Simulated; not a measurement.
**Slab bands of Au(111)-(√3×√3)R30°-Sb surface alloy**

Aim: the slab bands of Au(111)-(√3×√3)R30°-Sb surface alloy, with their weight on the outer layers.

Program: an electronic-structure code. Level of theory: plane-wave DFT, PBEsol, built-in PAW, in the first sound run; inputs show where later runs differ. Results are calculated unless marked as measured.

## Step 1: Starting point

The cell holds 15 atoms: 14 Au and 1 Sb. Cell: a = 4.997 Å, b = 4.997 Å, c = 28.022 Å, α = 90.0°, β = 90.0°, γ = 60.0°. Vacuum lies along c.

As a file:

```cif
data_structure
_symmetry_space_group_name_H-M 'P 1'
_symmetry_Int_Tables_number 1
_cell_length_a 4.9970
_cell_length_b 4.9970
_cell_length_c 28.0224
_cell_angle_alpha 90.000
_cell_angle_beta 90.000
_cell_angle_gamma 60.000
_cell_volume 605.96
loop_
_atom_site_label
_atom_site_type_symbol
_atom_site_fract_x
_atom_site_fract_y
_atom_site_fract_z
_atom_site_occupancy
Au1 Au 0.00000 0.33333 0.32117 1
Au2 Au 0.33333 0.66667 0.32117 1
Au3 Au 0.66667 0.00000 0.32117 1
Au4 Au 0.00000 0.00000 0.40523 1
Au5 Au 0.33333 0.33333 0.40523 1
Au6 Au 0.66667 0.66667 0.40523 1
Au7 Au 0.00000 0.66667 0.48929 1
Au8 Au 0.33333 0.00000 0.48929 1
Au9 Au 0.66667 0.33333 0.48929 1
Au10 Au 0.00000 0.33333 0.57336 1
Au11 Au 0.33333 0.66667 0.57336 1
Au12 Au 0.66667 0.00000 0.57336 1
Au13 Au 0.00000 0.00000 0.65742 1
Au14 Au 0.33333 0.33333 0.65742 1
Sb15 Sb 0.66667 0.66667 0.67883 1
```

## Step 2: Relaxation

The structure is relaxed first, because levels and dipoles at a surface follow the positions of the outer atoms.

The input, input.yaml:

```yaml
crystal:
  lattice:
    - [4.9969590753, 0.0, 0.0]
    - [2.4984795376, 4.3274935009, 0.0]
    - [0.0, 0.0, 28.0223563932]
  atoms:
    - { symbol: Au, position: [0.0, 0.33333333, 0.3211721339] }
    - { symbol: Au, position: [0.33333333, 0.66666667, 0.3211721339] }
    - { symbol: Au, position: [0.66666667, 0.0, 0.3211721339] }
    - { symbol: Au, position: [0.0, 0.0, 0.4052331981] }
    - { symbol: Au, position: [0.33333333, 0.33333333, 0.4052331981] }
    - { symbol: Au, position: [0.66666667, 0.66666667, 0.4052331981] }
    - { symbol: Au, position: [0.0, 0.66666667, 0.4892942622] }
    - { symbol: Au, position: [0.33333333, 0.0, 0.4892942622] }
    - { symbol: Au, position: [0.66666667, 0.33333333, 0.4892942622] }
    - { symbol: Au, position: [0.0, 0.33333333, 0.5733553263] }
    - { symbol: Au, position: [0.33333333, 0.66666667, 0.5733553263] }
    - { symbol: Au, position: [0.66666667, 0.0, 0.5733553263] }
    - { symbol: Au, position: [0.0, 0.0, 0.6574163905] }
    - { symbol: Au, position: [0.33333333, 0.33333333, 0.6574163905] }
    - { symbol: Sb, position: [0.66666667, 0.66666667, 0.6788278661] }
kpoints:
  mp_grid: { grid: [12, 12, 1] }
hamiltonian:
  xc: pbesol
scf:
  occupations: { method: fermi_dirac, width: 0.1 }
  convergence: { dr2_threshold: 1.0e-08 }
efield:
  axis: 3
  dipole_correction: true
  ramp_position: 0.97
  ramp_width: 0.06
relax:
  f_tol: 0.01
  max_steps: 60
  constraints: [{ sites: [0, 1, 2, 3, 4, 5] }]
output:
  write_potential: true
  write_density: true
  volumetric_format: npy
```

Command:

```
dft run input.yaml --threads 8 --pin off --max-ram 12288MiB --backend cpu --events-out ev --progress --plain --runs-dir out
```

Numbers of over 12 decimals in the logs are rounded to 6 here.

Log:

```text
Engine: dft, aarch64-unknown-linux-gnu
Pseudopotentials: kind: paw
Pseudopotential: Au, paw, valence charge 19, recommended cutoff 420 eV (normal), Au.paw
Pseudopotential: Sb, paw, valence charge 15, recommended cutoff 420 eV (normal), Sb.paw
Functional definition: PBEsol
  exchange = pbesol_x
  correlation = pbesol_c
Crystal: 15 atoms, lattice volume = 605.964 Å³
Basis set: ecut = 420 eV, 11883 PW (Γ), exchange–correlation on 72×72×384 points (8 copies of the dense FFT grid, shifted against one another)
Bands: 169, of which v1, the nominal top of the filled ones, is band 141 counted from 1 (140 counted from 0)
Symmetry: 6 space group operations
Space group: P31m (ITA 157), of the structure as read, at distance tolerance 8.5e-5 Å
k-points: 19 of 144 (time reversal used)
Non-local potential: Au, projectors of the file, l = 0: 3, l = 1: 2, l = 2: 2, l = 3: 1
Non-local potential: Sb, projectors of the file, l = 0: 2, l = 1: 2, l = 2: 2, l = 3: 2
PAW form: soft (Blöchl's): semilocal exchange-correlation on the pseudo side does not see the compensation charge
PAW frozen core: Au, regenerated for the run's functional, and the local potential with it (the file was generated under x = pbe(κ = 0.804, μ = 0.219515), c = pbe(β = 0.066725))
PAW frozen core: Sb, regenerated for the run's functional, and the local potential with it (the file was generated under x = pbe(κ = 0.804, μ = 0.219515), c = pbe(β = 0.066725))
PAW one-centre angular grid: Au, 590 points (default); XC on 64 Gauss nodes
PAW one-centre angular grid: Sb, 590 points (default); XC on 64 Gauss nodes
Initial density: superposition of atomic densities (neutral atoms: chi_scale 0, normalization atom), corrected by the library's trained network
Initial wavefunctions: pseudopotential atomic-orbital guess
Functional: x = pbesol(κ = 0.804, μ = 0.123457), c = pbesol(β = 0.046)
SCF iter   1: F=—  HF=-188505.363884 eV  |F-HF|=—  |Δ(HF+E_count)|=         —  Δρ=5.00e-3  dr2=1.41e0  ethr=1.77e-3  p=0.036 e·Å  D=1.09e-2 V/Å  ΔV_dip=-0.30 eV  dr2_dipole=2.67e-1  V_vac-E_F(+/−)=4.46/4.76 eV  ⟨swp⟩=7.4  Hψ=13209  notcnv=0  defer=200
efield: sawtooth ramp at fractional position 0.9700 (set: `efield.ramp_position`, or a place that a band, a saddle search or an elastic batch's reference lends), width 0.0600; the density the first Hamiltonian is built on has a dipole p = 0.036 e·Å; the dipole correction subtracts the counter field D = 1.09e-2 V/Å, which shifts the + side's vacuum level by -0.30 eV against the − side's; the planar-averaged density in the ramp window peaks in size at 7.3e-6 e/Å³
preconditioner: auto → LDOS  [metal: Δε(μ)=0.015 eV  Ē_g=8.955 eV  σ=0.100 eV  W_gap=0.04  n_scr=122 (ndim 8)  ℏωp=19.0 eV  f_vac=0.530  D(μ)=5.61/eV (n_scr^D=10)  β→1.0]
SCF iter   2: F=—  HF=-188505.331362 eV  |F-HF|=—  |Δ(HF+E_count)|=   3.25e-2  Δρ=3.87e-3  dr2=1.09e-1  ethr=5.02e-4  p=0.086 e·Å  D=2.56e-2 V/Å  ΔV_dip=-0.72 eV  dr2_dipole=1.25e-3  V_vac-E_F(+/−)=4.57/5.29 eV  ⟨swp⟩=2.5  Hψ=5096  notcnv=0  defer=317
SCF iter   3: F=—  HF=-188505.309563 eV  |F-HF|=—  |Δ(HF+E_count)|=   2.18e-2  Δρ=1.40e-3  dr2=2.35e-2  ethr=3.87e-5  p=0.082 e·Å  D=2.45e-2 V/Å  ΔV_dip=-0.69 eV  dr2_dipole=1.71e-3  V_vac-E_F(+/−)=4.53/5.21 eV  ⟨swp⟩=2.8  Hψ=6151  notcnv=0  defer=317
SCF iter   4: F=—  HF=-188505.305235 eV  |F-HF|=—  |Δ(HF+E_count)|=   4.33e-3  Δρ=3.97e-4  dr2=2.18e-3  ethr=8.35e-6  p=0.086 e·Å  D=2.56e-2 V/Å  ΔV_dip=-0.72 eV  dr2_dipole=2.92e-4  V_vac-E_F(+/−)=4.54/5.26 eV  ⟨swp⟩=2.1  Hψ=4361  notcnv=0  defer=317
SCF iter   5: F=—  HF=-188505.304837 eV  |F-HF|=—  |Δ(HF+E_count)|=   3.98e-4  Δρ=6.43e-5  dr2=8.34e-5  ethr=7.76e-7  p=0.087 e·Å  D=2.61e-2 V/Å  ΔV_dip=-0.73 eV  dr2_dipole=1.99e-5  V_vac-E_F(+/−)=4.54/5.27 eV  ⟨swp⟩=2.0  Hψ=4388  notcnv=0  defer=317
SCF iter   6: F=—  HF=-188505.304814 eV  |F-HF|=—  |Δ(HF+E_count)|=   2.32e-5  Δρ=1.67e-5  dr2=3.12e-6  ethr=2.97e-8  p=0.088 e·Å  D=2.63e-2 V/Å  ΔV_dip=-0.74 eV  dr2_dipole=7.66e-7  V_vac-E_F(+/−)=4.54/5.28 eV  ⟨swp⟩=2.1  Hψ=5568  notcnv=0  defer=317
SCF iter   7: F=—  HF=-188505.304997 eV  |F-HF|=—  |Δ(HF+E_count)|=   1.83e-4  Δρ=7.52e-6  dr2=4.93e-7  ethr=1.11e-9  p=0.088 e·Å  D=2.63e-2 V/Å  ΔV_dip=-0.74 eV  dr2_dipole=4.90e-8  V_vac-E_F(+/−)=4.54/5.28 eV  ⟨swp⟩=2.8  Hψ=6284  notcnv=0  defer=301
SCF iter   8: F=—  HF=-188505.304997 eV  |F-HF|=—  |Δ(HF+E_count)|=   2.60e-8  Δρ=2.36e-6  dr2=1.14e-7  ethr=1.75e-10  p=0.088 e·Å  D=2.64e-2 V/Å  ΔV_dip=-0.74 eV  dr2_dipole=2.60e-8  V_vac-E_F(+/−)=4.54/5.28 eV  ⟨swp⟩=2.6  Hψ=5052  notcnv=0  defer=301
SCF iter   9: F=-188505.304997 eV  HF=-188505.304997 eV  |F-HF|=8.55e-8  |Δ(HF+E_count)|=   2.39e-8  Δρ=9.93e-7  dr2=7.66e-9  ethr=3.56e-12  p=0.088 e·Å  D=2.64e-2 V/Å  ΔV_dip=-0.74 eV  dr2_dipole=1.04e-9  V_vac-E_F(+/−)=4.54/5.28 eV  ⟨swp⟩=9.0  Hψ=23330  notcnv=0
SCF 1 converged in 9 iterations: F = -188505.304997 eV  dr2 = 7.66e-9
  greatest PAW one-centre occupation: 1.001 electrons in one spin orbital (limit 2), on the Au atom at site 8 (counted from 0), in its partial waves of l = 0
relax step   1: F+E_penalty+E_count = -188505.30499664 eV  Δ(F+E_penalty+E_count) = +0.000e0 eV  max|allowed force component| = 2.720e-1 eV/Å  Δτ_max = 0.0000 Å  (9 SCF iters, accepted)
Initial density: handed on by an earlier stage of this run
Initial wavefunctions: those handed on with the density
iter 1 solved again at ethr=1.35e-5 eV; its pass at ethr=3.10e-3 eV (dr2=3.79e-2 eV) is discarded
SCF iter   1: F=—  HF=-188505.347990 eV  |F-HF|=—  |Δ(HF+E_count)|=         —  Δρ=2.05e-3  dr2=1.77e-2  ethr=1.35e-5  p=0.088 e·Å  D=2.64e-2 V/Å  ΔV_dip=-0.74 eV  dr2_dipole=3.46e-3  V_vac-E_F(+/−)=4.53/5.27 eV  ⟨swp⟩=2.0  Hψ=12247  notcnv=0  defer=309
efield: sawtooth ramp at fractional position 0.9700 (set: `efield.ramp_position`, or a place that a band, a saddle search or an elastic batch's reference lends), width 0.0600; the density the first Hamiltonian is built on has a dipole p = 0.088 e·Å; the dipole correction subtracts the counter field D = 2.64e-2 V/Å, which shifts the + side's vacuum level by -0.74 eV against the − side's; the planar-averaged density in the ramp window peaks in size at 3.3e-6 e/Å³
preconditioner: auto → LDOS  [metal: Δε(μ)=0.014 eV  Ē_g=9.103 eV  σ=0.100 eV  W_gap=0.04  n_scr=122 (ndim 8)  ℏωp=19.0 eV  f_vac=0.534  D(μ)=5.19/eV (n_scr^D=10)  β→1.0]
[...]
SCF 3 converged in 8 iterations: F = -188505.383601 eV  dr2 = 7.31e-9
relax step   3: F+E_penalty+E_count = -188505.38360087 eV  Δ(F+E_penalty+E_count) = -3.793e-2 eV  max|allowed force component| = 1.449e-1 eV/Å  Δτ_max = 0.1944 Å  (8 SCF iters, accepted)
[...]
relax step   4: F+E_penalty+E_count = -188505.39823111 eV  Δ(F+E_penalty+E_count) = -1.463e-2 eV  max|allowed force component| = 6.512e-2 eV/Å  Δτ_max = 0.0884 Å  (8 SCF iters, accepted)
[...]
relax step   5: F+E_penalty+E_count = -188505.39917585 eV  Δ(F+E_penalty+E_count) = -9.447e-4 eV  max|allowed force component| = 2.342e-2 eV/Å  Δτ_max = 0.0393 Å  (7 SCF iters, accepted)
SCF iter   1: F=—  HF=-188505.399210 eV  |F-HF|=—  |Δ(HF+E_count)|=         —  Δρ=1.15e-4  dr2=7.00e-5  ethr=3.58e-7  p=0.072 e·Å  D=2.15e-2 V/Å  ΔV_dip=-0.60 eV  dr2_dipole=6.22e-7  V_vac-E_F(+/−)=4.68/5.29 eV  ⟨swp⟩=3.0  Hψ=7205  notcnv=0  defer=314
efield: sawtooth ramp at fractional position 0.9700 (set: `efield.ramp_position`, or a place that a band, a saddle search or an elastic batch's reference lends), width 0.0600; the density the first Hamiltonian is built on has a dipole p = 0.072 e·Å; the dipole correction subtracts the counter field D = 2.15e-2 V/Å, which shifts the + side's vacuum level by -0.60 eV against the − side's; the planar-averaged density in the ramp window peaks in size at 1.1e-5 e/Å³
preconditioner: auto → LDOS  [metal: Δε(μ)=0.004 eV  Ē_g=9.151 eV  σ=0.100 eV  W_gap=0.01  n_scr=122 (ndim 8)  ℏωp=19.0 eV  f_vac=0.536  D(μ)=4.79/eV (n_scr^D=10)  β→1.0]
SCF iter   2: F=—  HF=-188505.399178 eV  |F-HF|=—  |Δ(HF+E_count)|=   3.18e-5  Δρ=7.70e-5  dr2=8.76e-5  ethr=2.49e-8  p=0.072 e·Å  D=2.15e-2 V/Å  ΔV_dip=-0.60 eV  dr2_dipole=2.20e-6  V_vac-E_F(+/−)=4.68/5.29 eV  ⟨swp⟩=3.0  Hψ=7055  notcnv=0  defer=314
SCF iter   3: F=—  HF=-188505.399155 eV  |F-HF|=—  |Δ(HF+E_count)|=   2.33e-5  Δρ=2.04e-5  dr2=7.81e-6  ethr=2.49e-8  p=0.073 e·Å  D=2.17e-2 V/Å  ΔV_dip=-0.61 eV  dr2_dipole=4.54e-7  V_vac-E_F(+/−)=4.68/5.29 eV  ⟨swp⟩=2.1  Hψ=5347  notcnv=0  defer=314
SCF iter   4: F=—  HF=-188505.399304 eV  |F-HF|=—  |Δ(HF+E_count)|=   1.50e-4  Δρ=5.36e-6  dr2=4.56e-7  ethr=2.78e-9  p=0.072 e·Å  D=2.16e-2 V/Å  ΔV_dip=-0.61 eV  dr2_dipole=3.61e-8  V_vac-E_F(+/−)=4.68/5.29 eV  ⟨swp⟩=2.9  Hψ=5341  notcnv=0  defer=314
SCF iter   5: F=—  HF=-188505.399304 eV  |F-HF|=—  |Δ(HF+E_count)|=   5.29e-8  Δρ=1.11e-6  dr2=1.51e-8  ethr=1.62e-10  p=0.072 e·Å  D=2.16e-2 V/Å  ΔV_dip=-0.61 eV  dr2_dipole=1.79e-9  V_vac-E_F(+/−)=4.68/5.29 eV  ⟨swp⟩=2.5  Hψ=5491  notcnv=0  defer=314
SCF iter   6: F=-188505.399304 eV  HF=-188505.399304 eV  |F-HF|=3.26e-9  |Δ(HF+E_count)|=   1.97e-8  Δρ=5.67e-7  dr2=3.82e-9  ethr=3.56e-12  p=0.072 e·Å  D=2.16e-2 V/Å  ΔV_dip=-0.61 eV  dr2_dipole=2.33e-11  V_vac-E_F(+/−)=4.68/5.29 eV  ⟨swp⟩=10.1  Hψ=21902  notcnv=0
SCF 6 converged in 6 iterations: F = -188505.399304 eV  dr2 = 3.82e-9
relax step   6: F+E_penalty+E_count = -188505.39930418 eV  Δ(F+E_penalty+E_count) = -1.283e-4 eV  max|allowed force component| = 2.541e-3 eV/Å  Δτ_max = 0.0092 Å  (6 SCF iters, accepted)
NSCF: frozen V_eff on 19 k-points
the band table was solved once a step of the walk had ended and its energy, with any forces and stress, was formed, with the checks that follow a solve (16446 applications of the Hamiltonian). They found nothing against the state; the energy, forces and stress were not computed again (output.eigenvalues in the input reference)
WARN: The output density's exchange-correlation potential varies sharply where the density is thin. Do not read a vacuum level from v_tot or v_xc, or from such a field of the output density. On a cell that repeats whose density bears no net charge and no dipole along the vacuum's axis use v_es (v_loc + v_h of the components); under efield.dipole_correction with no amplitude use v_es + v_field, which holds any externa [...]
SCF converged after 6 iterations
Free energy (F): -188505.399304 eV
Harris-Foulkes:  -188505.399304 eV  (|F-HF|=3.26e-9)
Internal energy: -188505.241488 eV  (E = F + TS)
E sigma→0 (E₀):  -188505.320396 eV
Entropy (-TS):   -0.157816 eV (-10.521 meV/atom)
Fermi energy:    5.761339 eV
Dipole field:    D = 0.021633 V/Å  (p = 0.072444 e·Å, saw-weighted, corrected)
Work function:   Φ+ = 4.6796 eV   Φ− = 5.2858 eV
Levels:          The Fermi level and band energies are counted from a zero that moves with the ramp; work functions are not
--- Per-component energies (eV) ---
  E_band       = -7063.068194
  E_kinetic    = 8670.657516
  E_local      = -552450.555906  (includes V_loc(G=0)·N_el)
  E_nonlocal   = 1451.541258
  E_hartree    = 272393.330809
  E_xc         = -3305.665550
  E_vxc        = -3935.612753  (∫ρ·V_xc dr)
  E_paw        = -138421.334192  (= ΣΔE_a)
  E_vpaw       = -5587.872025  (= ΣTr[D̂ρ^β])
  E_aug_tail   = 0.019915  (compensation charges beyond the density's cutoff)
  E_efield     = 0.000784  (sawtooth field / dipole correction)
  E_vefield    = 2.092208  (∫n·V_field dr)
  E_ewald      = 223152.099314
  E_core_change = 4.664564  (= ΣΔE_core)
  E_smearing   = -0.157816  (= −TS)
  E_closure    = -0.000000  (closes the sum)
  Σ components = -188505.399304   (vs F -188505.399304, Δ=0.00e0)
--- Forces (eV/Å), atoms counted from 1 ---
  atom   1  Au     0.00923908    -0.01600255    -0.07306804
  atom   2  Au    -0.01847816    -0.00000000    -0.07306804
  atom   3  Au     0.00923908     0.01600255    -0.07306804
  atom   4  Au    -0.00000000    -0.00000000     0.03065832
  atom   5  Au     0.00000000    -0.00000000     0.03065832
  atom   6  Au     0.00000000     0.00000000     0.15763611
  atom   7  Au    -0.00102454    -0.00000000     0.00050384
  atom   8  Au     0.00051227    -0.00088727     0.00050384
  atom   9  Au     0.00051227     0.00088727     0.00050384
  atom  10  Au    -0.00127067     0.00220086    -0.00035135
  atom  11  Au     0.00254134     0.00000000    -0.00035135
  atom  12  Au    -0.00127067    -0.00220086    -0.00035135
  atom  13  Au     0.00000000     0.00000000     0.00012706
  atom  14  Au     0.00000000    -0.00000000     0.00012706
  atom  15  Sb     0.00000000     0.00000000    -0.00044210
  max |Σ_I F_I| component: 1.81e-5 eV/Å
--- Band table (eV; the first three rows and the last of 19) ---
  k-point 0: bands = [... 137 lower, 5.2871, 7.0519, 7.0519, 7.9514, 7.9514, 8.1953, 8.5516, 8.6556, ... 24 higher]
  k-point 1: bands = [... 137 lower, 5.5091, 6.5270, 6.6184, 7.5870, 7.7270, 8.1720, 8.3019, 8.4382, ... 24 higher]
  k-point 2: bands = [... 137 lower, 5.7957, 5.9272, 6.0074, 6.6300, 7.4379, 7.6171, 7.7682, 8.1417, ... 24 higher]
  k-point 18: bands = [... 137 lower, 3.8478, 3.8478, 3.8762, 4.8604, 5.3797, 5.3797, 6.4898, 7.3165, ... 24 higher]
--- Relaxed structure (6 steps of the walk, 6 accepted, 0 SCFs on fresh bases) ---
  F+E_penalty+E_count = -188505.39930418 eV   max|allowed force component| = 2.541e-3 eV/Å
  atoms:
    - { symbol: Au, position: [1.6666666935449825e-9, 0.333333, 0.3211721339] }
    - { symbol: Au, position: [0.333333, 0.666667, 0.3211721339] }
    - { symbol: Au, position: [0.666667, 1.666666673807684e-9, 0.3211721339] }
    - { symbol: Au, position: [0.0, 0.0, 0.405233] }
    - { symbol: Au, position: [0.333333, 0.333333, 0.405233] }
    - { symbol: Au, position: [0.666667, 0.666667, 0.405233] }
    - { symbol: Au, position: [0.00182804, 0.666667, 0.489042] }
    - { symbol: Au, position: [0.331505, 0.00182804, 0.489042] }
    - { symbol: Au, position: [0.666667, 0.331505, 0.489042] }
    - { symbol: Au, position: [-0.00216831, 0.335502, 0.573571] }
    - { symbol: Au, position: [0.335502, 0.666667, 0.573571] }
    - { symbol: Au, position: [0.666667, -0.00216831, 0.573571] }
    - { symbol: Au, position: [4.379872364558259e-19, -8.759744729028788e-19, 0.661072] }
    - { symbol: Au, position: [0.333333, 0.333333, 0.661072] }
    - { symbol: Sb, position: [0.666667, 0.666667, 0.663770] }
```

Wall time 4.7 min (8 threads of Arm Neoverse N1, shared host); peak memory 4.4 GiB; 37 min of CPU time.

Step by step:

```csv
step,energy less that of the first step (eV),largest force component (eV/Å)
1,0.0000,0.2720
2,-0.0407,0.2419
3,-0.0786,0.1449
4,-0.0932,0.0651
5,-0.0942,0.0234
6,-0.0943,0.0025
```

Forces are held to the 6 operations that the run works with; a distortion that breaks them can't arise in this run.

The atoms that moved most (Å):

```csv
atom,dx,dy,dz,length
Sb15,0.000,0.000,-0.422,0.422
Au14,0.000,0.000,0.102,0.102
Au13,0.000,0.000,0.102,0.102
Au10,-0.005,0.009,0.006,0.012
Au11,0.011,0.000,0.006,0.012
Au12,-0.005,-0.009,0.006,0.012
Au7,0.009,0.000,-0.007,0.012
Au8,-0.005,0.008,-0.007,0.012
```

Numbers from this step:

- energy at zero smearing: -188505.3204 eV
- work function, upper face: 4.680 eV
- work function, lower face: 5.286 eV
- dipole along the normal: 0.07244 e·Å
- step between the vacuum levels: -0.6062 eV

The relaxation took 6 steps and lowered the energy by 0.094 eV; the largest force on the free atoms ends at 0.0025 eV/Å.

The work function of the upper face is 4.68 eV.

[end of part 1 of 3]

[Logs are printed without paths, hosts, clocks, repeated set-up lines and the standing remarks that a program may print on its own settings, such as how far it seeks lower states.]

[Hosts, paths, dates, database ids (printed as entryN), source tags and the programs' standing remarks are cut or masked in the printed files.]

[Maps of the electrostatic potential energy from the program leave out the sawtooth potential of an applied field or a dipole correction, so their vacuum need not be flat; planar profiles and work functions include it.]
